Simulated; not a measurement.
## 2H-MoSeTe under VSi2P4, AA': dipole of the cell against applied field, fitted and tested on a withheld row

System: 2H-MoSeTe under VSi2P4, AA', 1 Te, 1 Mo, 1 Se, 4 P, 2 Si and 1 V in the cell. Cell as run: a = 3.442, b = 3.442, c = 34.288 Å, angles 90.0, 90.0, 120.0°, 10 atoms. From the study “Stack of 2H-MoSeTe under VSi2P4, upper layer turned by 180° in a perpendicular field”.

Method: plane-wave DFT, PBE+U-D3(BJ), built-in PAW; response to a field along the normal, atoms held. The program's warnings: filled band counts differ across k points, stability check not made and vacuum below Fermi. Spin-orbit coupling is left out, which matters for the bands of elements this heavy. The outer anions sit over the metal atoms, one of several polytypes of such layers and not the lowest for every compound.

The table, with one value held back:

| applied field (V/Å) | dipole of the cell (e·Å) |
| --- | --- |
| -0.05 | -0.0985 |
| 0 | -0.0472 |
| 0.05 | ? |
| 0.1 | 0.0545 |
| 0.2 | 0.1546 |
| 0.3 | 0.2536 |

Q: Choose a law, fit it, and give the withheld dipole of the cell (applied field = 0.05 V/Å).

**Law.** In a weak field the induced dipole is proportional to the field, so the points should lie on a straight line whose intercept is the permanent dipole. In symbols, p = c0 + c1 F, with dipole of the cell in e·Å.

**Fit.** Least squares on 5 rows: the means are 0.11 for F and 0.0634 for the value; the sums about the means are Sxx = 0.082 and Sxy = 0.082505. So c1 = Sxy/Sxx = 1.00616 and c0 = 0.0634 − c1 × 0.11 = -0.047277.

| applied field (V/Å) | computed | fit | computed − fit |
| --- | --- | --- | --- |
| -0.05 | -0.0985 | -0.09759 | -0.00091 |
| 0 | -0.0472 | -0.04728 | 0.00008 |
| 0.1 | 0.0545 | 0.05334 | 0.00116 |
| 0.2 | 0.1546 | 0.15396 | 0.00064 |
| 0.3 | 0.2536 | 0.25457 | -0.00097 |

The slope, 1.01 e Å²/V, is the response of the cell; times 14.40 eV Å it is a polarisability volume α of 14.5 Å³. Over the cell's area of 10.26 Å², 4πα/A = 17.7 Å, which in a slab model is d (1 − 1/ε).

**Prediction.** At applied field = 0.05 V/Å the law predicts 0.00303 e·Å. The computed value is 0.0038 e·Å, 0.00077 above the prediction. The row lies between fitted rows, so this is an interpolation. The miss is about equal to the rms residual of the fit, 0.00084.

Measured cost of this study's runs, whether or not they are used above (PBE+U-D3(BJ), spin-polarised, VSi2TeMoP4Se, 10 atoms, k-mesh 18×18×1, cutoff 420 eV), all on 4 threads of Arm Neoverse V1, shared host:

| run | runs | wall time |
| --- | --- | --- |
| SCF, bands and DOS | 2 | 3.1 to 3.2 min each |
| SCF and bands | 4 | 2.5 to 2.8 min each |

[Hosts, paths, dates, database ids (printed as entryN), source tags and the programs' standing remarks are cut or masked in the printed files.]

[Maps of the electrostatic potential energy from the program leave out the sawtooth potential of an applied field or a dipole correction, so their vacuum need not be flat; planar profiles and work functions include it.]
